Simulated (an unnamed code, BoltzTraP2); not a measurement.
## Strain and the band edges of Ba2TeS (invented, alpha-NaFeO2 type)

Aim: how do the band edges of Ba2TeS (invented, alpha-NaFeO2 type) move and split under small strains? The cell was relaxed beforehand at this level; its volume lies 8.2 % under that of the starting entry.

Method: DFT LDA, scalar-relativistic, plane waves, PAW, in the unnamed code.

### Step 1. Set-up

Symmetry: R-3m, No. 166, trigonal system. Conventional cell: a = 4.625 Å, b = 4.625 Å, c = 22.875 Å, α = 90.00°, β = 90.00°, γ = 120.00°. S has 6 Ba at 3.18 Å nearest. Nearest to Te lie 6 Ba at 3.39 Å. Nearest to Ba lie 3 S at 3.18 Å and 3 Te at 3.39 Å. Farther neighbours and most contacts between anions are not listed.

### Step 2. Tighter thresholds

The runs that follow take small differences, which need a base closer to rest than an ordinary relaxation gives.

Contents of input.yaml:

```yaml
crystal:
  lattice:
    - [2.3125812131, 1.3351693859, 7.6249972134]
    - [-2.3125812131, 1.3351693859, 7.6249972134]
    - [0.0, -2.6703387718, 7.6249972134]
  atoms:
    - { symbol: S, position: [1.0, 0.0, 0.0] }
    - { symbol: Te, position: [0.5, 0.5, 0.5] }
    - { symbol: Ba, position: [0.2578414583, 0.2578414583, 0.2578414583] }
    - { symbol: Ba, position: [0.7421585417, 0.7421585417, 0.7421585417] }
kpoints:
  mp_grid: { grid: [9, 9, 9] }
hamiltonian:
  xc: lda
scf:
  occupations: { method: fixed }
output:
  forces: true
  stress: true
  eigenvalues: true
relax:
  adjacent_minimum: "off"
  f_tol: 0.001
  max_steps: 60
  cell: { stress_tol: 0.01 }
```

On the command line:

```sh
$ dft run input.yaml --threads 2 --pin off --max-ram 5120MiB --backend cpu --events-out ev --progress --plain --runs-dir out
```

Numbers of over 12 decimals in the logs are rounded to 6 here.

What it wrote:

```text
[...]
cell:  # Å, volume = 141.2385 Å³
    - [2.312852, 1.335326, 7.621966]
    - [-2.312852, 1.335326, 7.621966]
    - [0, -2.670651, 7.621966]
  atoms:
    - { symbol: S, position: [1.0, -5.551115123125783e-17, 0.0] }
    - { symbol: Te, position: [0.5, 0.5, 0.5] }
    - { symbol: Ba, position: [0.257834, 0.257834, 0.257834] }
    - { symbol: Ba, position: [0.742166, 0.742166, 0.742166] }
[key lines of the parts left out:]
SCF converged after 6 iterations
Free energy (F): -19263.757292 eV
Fermi energy:    6.828723 eV
P = ⅓ Tr σ = 0.0008 GPa (0.008 kbar)
```

The job ended after 47 s (2 threads of Arm Neoverse V1, shared host; peak memory 0.57 GiB; 93 s of CPU time).

Little changed from the start: no atom moved by 0.005 Å and no cell edge by 0.1 %.

This step gave:

* free energy: -19263.7573 eV
* pressure: 7.89e-4 GPa
* energy per atom: -4815.9393 eV
* volume per atom: 35.31 Å³
* VBM k: 0, 0, 0
* CBM k: 0.1111, -0.4444, -0.4444
* gap on the ground-state mesh: 1.352 eV
* direct gap on the ground-state mesh: 1.670 eV

### Step 3. Effective masses

Central differences along 13 directions give the curvature at each extremum. Two step lengths are used, which the caption names.

Contents of input.yaml:

```yaml
crystal:
  lattice:
    - [2.3128516289, 1.3353255105, 7.6219660918]
    - [-2.3128516289, 1.3353255105, 7.6219660918]
    - [0.0, -2.670651021, 7.6219660918]
  atoms:
    - { symbol: S, position: [1.0, 0.0, 0.0] }
    - { symbol: Te, position: [0.5, 0.5, 0.5] }
    - { symbol: Ba, position: [0.2578335568, 0.2578335568, 0.2578335568] }
    - { symbol: Ba, position: [0.7421664432, 0.7421664432, 0.7421664432] }
kpoints:
  mp_grid: { grid: [9, 9, 9] }
hamiltonian:
  xc: lda
scf:
  occupations: { method: gaussian, width: 0.01 }
  n_extra_bands: 10
output:
  eigenvalues: true
  eigenstates:
    kpoints:
      - [0.0, -0.5, -0.5]
      - [0.002944814, -0.502944814, -0.5]
      - [0.001700189, -0.498299811, -0.503400378]
      - [0.009704589, -0.490295411, -0.490295411]
      - [0.003284513, -0.500880083, -0.502404431]
      - [0.000880083, -0.503284513, -0.497595569]
      - [0.008944478, -0.495220118, -0.49313782]
      - [-0.004779882, -0.508944478, -0.50686218]
      [... 151 more points cut here ...]
checkpoint:
  read: start.run
  write: ck
  compress: false
  write_wavefunctions: false
  write_every: 100000
```

What it wrote:

```text
[...]
Crystal: 4 atoms, lattice volume = 141.239 Å³
Basis set: ecut = 420 eV, 2779 PW (Γ), FFT grids on a1−a3, a2−a3, a3
Bands: 31, of which v1, the nominal top of the filled ones, is band 21 counted from 1 (20 counted from 0)
Symmetry: 12 space group operations
[...]
k-points: 85 of 729
[...]
--- Band table (eV; the first three rows and the last of 85) ---
  k-point 0: bands = [... 17 lower, 5.1540, 6.5054, 6.8287, 6.8287, 9.6753, 9.8314, 9.8314, 9.9394, ... 6 higher]
  k-point 1: bands = [... 17 lower, 5.2065, 6.2694, 6.4916, 6.7330, 9.6728, 9.9132, 10.0920, 10.2502, ... 6 higher]
  k-point 2: bands = [... 17 lower, 5.2689, 5.8575, 6.1709, 6.5380, 9.3916, 10.3121, 10.6370, 10.7590, ... 6 higher]
  k-point 84: bands = [... 17 lower, 5.2906, 5.7846, 6.3883, 6.4995, 9.4789, 10.0403, 10.4154, 10.7412, ... 6 higher]
[key lines of the parts left out:]
SCF converged after 3 iterations
Free energy (F): -19263.757292 eV
Fermi energy:    7.504584 eV
```

The job ended after 26 s (2 threads; peak memory 0.6 GiB).

Numbers from this step:

| Property | Result |
| --- | --- |
| gap | 1.319 eV |
| least direct gap at the extrema | 1.639 eV |

Principal masses from central differences at 0.008 and 0.03 1/Å; none where several bands meet, where no mass tensor could be fitted or where the gap at the point is too small for a parabola; further search points (duplicates, points on the flank of a listed extremum, points without a mass tensor) are left out. Band extrema:

| band | point | k1 | k2 | k3 | valleys in the zone | degeneracy | E - E_VBM (eV) | direct gap there (eV) | m1 (m_e) | m2 (m_e) | m3 (m_e) | DOS mass of one valley (m_e) | conductivity mass (m_e) | non-parabolicity (1/eV) |
| --- | --- | --- | --- | --- | --- | --- | --- | --- | --- | --- | --- | --- | --- | --- |
| conduction | F | 0 | -0.5 | -0.5 | 3 | 1 | 1.319 | 1.639 | 0.261 | 0.293 | 1.33 | 0.467 | 0.375 | - |
| valence | Γ | 0 | 0 | 0 | 1 | 2 | 0 | 2.847 | - | - | - | - | - | - |

The refined gap is 1.319 eV, 32 meV under the value on the ground-state mesh, which misses an extremum. Spin–orbit coupling is left out, and with these heavy atoms it can move the edges and change the masses.

### Step 4. Strained cell: uniform, +0.5 %

Uniform scaling of the cell gives the volume potentials and the stiffness against it.

The cell differs from the one that the last finished run ended in (a 8.076 → 8.117 Å, b 8.076 → 8.117 Å, c 8.076 → 8.117 Å).

Contents of input.yaml:

```yaml
crystal:
  lattice:
    - [2.324415887, 1.3420021381, 7.6600759223]
    - [-2.324415887, 1.3420021381, 7.6600759223]
    - [0.0, -2.6840042761, 7.6600759223]
  atoms:
    - { symbol: S, position: [1.0, 0.0, 0.0] }
    - { symbol: Te, position: [0.5, 0.5, 0.5] }
    - { symbol: Ba, position: [0.2578335568, 0.2578335568, 0.2578335568] }
    - { symbol: Ba, position: [0.7421664432, 0.7421664432, 0.7421664432] }
kpoints:
  mp_grid: { grid: [6, 6, 6] }
hamiltonian:
  xc: lda
scf:
  occupations: { method: gaussian, width: 0.01 }
  n_extra_bands: 8
output:
  forces: true
  stress: true
  eigenvalues: true
  eigenstates:
    kpoints: [[0.0, 0.5, 0.5], [0.5, 0.0, 0.5], [0.5, 0.5, 0.0], [0.0, 0.0, 0.0]]
  write_potential: true
  volumetric_format: npy
relax:
  adjacent_minimum: "off"
  f_tol: 0.002
  max_steps: 30
```

What it wrote:

```text
[...]
--- Relaxed structure (4 steps of the walk, 3 accepted, 0 SCFs on fresh bases) ---
  F+E_penalty+E_count = -19263.75250832 eV   max|allowed force component| = 4.159e-5 eV/Å
  atoms:
    - { symbol: S, position: [1.0, 0.0, 0.0] }
    - { symbol: Te, position: [0.500000, 0.500000, 0.500000] }
    - { symbol: Ba, position: [0.257758, 0.257758, 0.257758] }
    - { symbol: Ba, position: [0.742242, 0.742242, 0.742242] }
[key lines of the parts left out:]
SCF converged after 2 iterations
Free energy (F): -19263.752508 eV
Fermi energy:    7.342386 eV
P = ⅓ Tr σ = -0.6022 GPa (-6.022 kbar)
```

Wall time 17 s (2 threads); peak memory 0.45 GiB; 34 s of CPU time.

Hardly anything moved in the relaxation; the energy changed by under 0.2 meV an atom.

From the run's Fermi level; bands 1 to 21 are filled. Levels at the listed points:

| k1 | k2 | k3 | band 19 (eV) | band 20 (eV) | band 21 (eV) | band 22 (eV) | band 23 (eV) | band 24 (eV) |
| --- | --- | --- | --- | --- | --- | --- | --- | --- |
| 0 | 0.5 | 0.5 | -1.749 | -1.206 | -0.9977 | 0.6767 | 3.687 | 4.166 |
| 0.5 | 0 | 0.5 | -1.749 | -1.206 | -0.9977 | 0.6767 | 3.687 | 4.166 |
| 0.5 | 0.5 | 0 | -1.749 | -1.206 | -0.9977 | 0.6767 | 3.687 | 4.166 |
| 0 | 0 | 0 | -0.9951 | -0.6767 | -0.6767 | 2.125 | 2.336 | 2.336 |

The pressure is -0.60 GPa.

### Step 5. Strained cell: uniform, -0.5 %

The same strain reversed: the difference of the two runs gives the linear term.

The cell differs from the one that the last finished run ended in (a 8.117 → 8.036 Å, b 8.117 → 8.036 Å, c 8.117 → 8.036 Å).

input.yaml: that of step 4 with these lines changed.

```diff
@@ -2,5 +2,5 @@
   lattice:
-    - [2.324415887, 1.3420021381, 7.6600759223]
-    - [-2.324415887, 1.3420021381, 7.6600759223]
-    - [0.0, -2.6840042761, 7.6600759223]
+    - [2.3012873707, 1.328648883, 7.5838562614]
+    - [-2.3012873707, 1.328648883, 7.5838562614]
+    - [0.0, -2.6572977659, 7.5838562614]
   atoms:
```

What it wrote:

```text
[...]
Crystal: 4 atoms, lattice volume = 139.131 Å³
Basis set: ecut = 420 eV, 2731 PW (Γ), FFT grids on a1−a2, a2, −a2+a3
Bands: 29, of which v1, the nominal top of the filled ones, is band 21 counted from 1 (20 counted from 0)
Symmetry: 12 space group operations
[...]
k-points: 32 of 216
[...]
--- Relaxed structure (4 steps of the walk, 3 accepted, 0 SCFs on fresh bases) ---
  F+E_penalty+E_count = -19263.75221773 eV   max|allowed force component| = 1.320e-5 eV/Å
  atoms:
    - { symbol: S, position: [1.000000, 0.0, 0.0] }
    - { symbol: Te, position: [0.5, 0.5, 0.500000] }
    - { symbol: Ba, position: [0.257898, 0.257898, 0.257898] }
    - { symbol: Ba, position: [0.742102, 0.742102, 0.742102] }
[key lines of the parts left out:]
SCF converged after 2 iterations
Free energy (F): -19263.752218 eV
Fermi energy:    7.637774 eV
P = ⅓ Tr σ = 0.6582 GPa (6.582 kbar)
```

It took 17 s on 2 threads; peak memory 0.45 GiB.

No atom moved by 0.005 Å in the relaxation.

From the run's Fermi level; bands 1 to 21 are filled. Levels at the listed points:

| k1 | k2 | k3 | band 19 (eV) | band 20 (eV) | band 21 (eV) | band 22 (eV) | band 23 (eV) | band 24 (eV) |
| --- | --- | --- | --- | --- | --- | --- | --- | --- |
| 0 | 0.5 | 0.5 | -1.704 | -1.169 | -0.959 | 0.6416 | 3.763 | 4.279 |
| 0.5 | 0 | 0.5 | -1.704 | -1.169 | -0.959 | 0.6416 | 3.763 | 4.279 |
| 0.5 | 0.5 | 0 | -1.704 | -1.169 | -0.959 | 0.6416 | 3.763 | 4.279 |
| 0 | 0 | 0 | -0.9697 | -0.6415 | -0.6415 | 2.241 | 2.35 | 2.35 |

The pressure is 0.66 GPa.

### Step 6. Strained cell: along x, +0.5 %

A stretch along x gives the potentials and stresses for that axis.

The cell differs from the one that the last finished run ended in (a 8.036 → 8.080 Å, b 8.036 → 8.080 Å, c 8.036 → 8.076 Å).

input.yaml: that of step 5 with these lines changed.

```diff
@@ -2,5 +2,5 @@
   lattice:
-    - [2.3012873707, 1.328648883, 7.5838562614]
-    - [-2.3012873707, 1.328648883, 7.5838562614]
-    - [0.0, -2.6572977659, 7.5838562614]
+    - [2.324415887, 1.3353255105, 7.6219660918]
+    - [-2.324415887, 1.3353255105, 7.6219660918]
+    - [0.0, -2.670651021, 7.6219660918]
   atoms:
```

What it wrote:

```text
[...]
Crystal: 4 atoms, lattice volume = 141.945 Å³
Basis set: ecut = 420 eV, 2811 PW (Γ), FFT grids on a1−a2, a2, −a2+a3
Bands: 29, of which v1, the nominal top of the filled ones, is band 21 counted from 1 (20 counted from 0)
Symmetry: 4 space group operations
[...]
k-points: 68 of 216
[...]
--- Relaxed structure (3 steps of the walk, 3 accepted, 0 SCFs on fresh bases) ---
  F+E_penalty+E_count = -19263.75579790 eV   max|allowed force component| = 5.971e-4 eV/Å
  atoms:
    - { symbol: S, position: [1.0, 0.0, 5.551115123125783e-17] }
    - { symbol: Te, position: [0.5, 0.5, 0.5] }
    - { symbol: Ba, position: [0.257579, 0.257579, 0.258309] }
    - { symbol: Ba, position: [0.742421, 0.742421, 0.741691] }
[key lines of the parts left out:]
SCF converged after 4 iterations
Free energy (F): -19263.755798 eV
Fermi energy:    7.441283 eV
P = ⅓ Tr σ = -0.2016 GPa (-2.016 kbar)
```

The job ended after 29 s (2 threads; peak memory 0.55 GiB; 57 s of CPU time).

Hardly anything moved in the relaxation; the energy changed by under 0.2 meV an atom.

From the run's Fermi level; bands 1 to 21 are filled. Levels at the listed points:

| k1 | k2 | k3 | band 19 (eV) | band 20 (eV) | band 21 (eV) | band 22 (eV) | band 23 (eV) | band 24 (eV) |
| --- | --- | --- | --- | --- | --- | --- | --- | --- |
| 0 | 0.5 | 0.5 | -1.74 | -1.195 | -0.9845 | 0.6645 | 3.712 | 4.198 |
| 0.5 | 0 | 0.5 | -1.74 | -1.195 | -0.9845 | 0.6645 | 3.712 | 4.198 |
| 0.5 | 0.5 | 0 | -1.728 | -1.192 | -1.004 | 0.6625 | 3.71 | 4.21 |
| 0 | 0 | 0 | -0.984 | -0.6811 | -0.6625 | 2.175 | 2.313 | 2.35 |

### Step 7. Strained cell: along x, -0.5 %

The same strain reversed: the difference of the two runs gives the linear term.

The cell differs from the one that the last finished run ended in (γ 33.4 → 33.1°; other edges change by under 0.2 %).

input.yaml: that of step 6 with these lines changed.

```diff
@@ -2,4 +2,4 @@
   lattice:
-    - [2.324415887, 1.3353255105, 7.6219660918]
-    - [-2.324415887, 1.3353255105, 7.6219660918]
+    - [2.3012873707, 1.3353255105, 7.6219660918]
+    - [-2.3012873707, 1.3353255105, 7.6219660918]
     - [0.0, -2.670651021, 7.6219660918]
```

What it wrote:

```text
[...]
Crystal: 4 atoms, lattice volume = 140.532 Å³
Basis set: ecut = 420 eV, 2771 PW (Γ), FFT grids on a1−a2, a2, −a2+a3
Bands: 29, of which v1, the nominal top of the filled ones, is band 21 counted from 1 (20 counted from 0)
Symmetry: 4 space group operations
[...]
k-points: 68 of 216
[...]
--- Relaxed structure (2 steps of the walk, 2 accepted, 0 SCFs on fresh bases) ---
  F+E_penalty+E_count = -19263.75570709 eV   max|allowed force component| = 7.777e-4 eV/Å
  atoms:
    - { symbol: S, position: [1.000000, 1.1102230246251565e-16, 5.551115123125783e-17] }
    - { symbol: Te, position: [0.500000, 0.500000, 0.500000] }
    - { symbol: Ba, position: [0.258035, 0.258035, 0.257450] }
    - { symbol: Ba, position: [0.741965, 0.741965, 0.742550] }
[key lines of the parts left out:]
SCF converged after 4 iterations
Free energy (F): -19263.755707 eV
Fermi energy:    7.545279 eV
P = ⅓ Tr σ = 0.2187 GPa (2.187 kbar)
```

Elapsed: 20 s, on 2 threads; peak memory 0.52 GiB; 39 s of CPU time.

No atom moved by 0.005 Å in the relaxation.

From the run's Fermi level; bands 1 to 21 are filled. Levels at the listed points:

| k1 | k2 | k3 | band 19 (eV) | band 20 (eV) | band 21 (eV) | band 22 (eV) | band 23 (eV) | band 24 (eV) |
| --- | --- | --- | --- | --- | --- | --- | --- | --- |
| 0 | 0.5 | 0.5 | -1.723 | -1.19 | -0.9814 | 0.6457 | 3.73 | 4.234 |
| 0.5 | 0 | 0.5 | -1.723 | -1.19 | -0.9814 | 0.6457 | 3.73 | 4.234 |
| 0.5 | 0.5 | 0 | -1.736 | -1.192 | -0.9612 | 0.6475 | 3.731 | 4.224 |
| 0 | 0 | 0 | -0.9901 | -0.6646 | -0.6457 | 2.185 | 2.326 | 2.364 |

### Step 8. Strained cell: along z, +0.5 %

A stretch along z gives the potentials and stresses for that axis.

The cell differs from the one that the last finished run ended in (a 8.073 → 8.112 Å, b 8.073 → 8.112 Å, c 8.076 → 8.112 Å).

input.yaml: that of step 7 with these lines changed.

```diff
@@ -2,5 +2,5 @@
   lattice:
-    - [2.3012873707, 1.3353255105, 7.6219660918]
-    - [-2.3012873707, 1.3353255105, 7.6219660918]
-    - [0.0, -2.670651021, 7.6219660918]
+    - [2.3128516289, 1.3353255105, 7.6600759223]
+    - [-2.3128516289, 1.3353255105, 7.6600759223]
+    - [0.0, -2.670651021, 7.6600759223]
   atoms:
```

What it wrote:

```text
[...]
Crystal: 4 atoms, lattice volume = 141.945 Å³
Basis set: ecut = 420 eV, 2803 PW (Γ), FFT grids on a1−a2, a2, −a2+a3
Bands: 29, of which v1, the nominal top of the filled ones, is band 21 counted from 1 (20 counted from 0)
Symmetry: 12 space group operations
[...]
k-points: 32 of 216
[...]
--- Relaxed structure (4 steps of the walk, 3 accepted, 0 SCFs on fresh bases) ---
  F+E_penalty+E_count = -19263.75585649 eV   max|allowed force component| = 3.253e-5 eV/Å
  atoms:
    - { symbol: S, position: [1.0, 1.1102230246251565e-16, 5.551115123125783e-17] }
    - { symbol: Te, position: [0.500000, 0.500000, 0.500000] }
    - { symbol: Ba, position: [0.257776, 0.257776, 0.257776] }
    - { symbol: Ba, position: [0.742224, 0.742224, 0.742224] }
[key lines of the parts left out:]
SCF converged after 2 iterations
Free energy (F): -19263.755856 eV
Fermi energy:    7.444824 eV
P = ⅓ Tr σ = -0.2019 GPa (-2.019 kbar)
```

Run time: 17 s. Hardware: 2 threads; peak memory 0.46 GiB; 33 s of CPU time.

[end of part 1 of 2]

[Launcher and loader lines and one remark on files are left out of these logs.]

[Logs are printed without paths, hosts, clocks, repeated set-up lines and the standing remarks that a program may print on its own settings, such as how far it seeks lower states.]

[Hosts, paths, dates, database ids (printed as entryN), source tags and the programs' standing remarks are cut or masked in the printed files.]
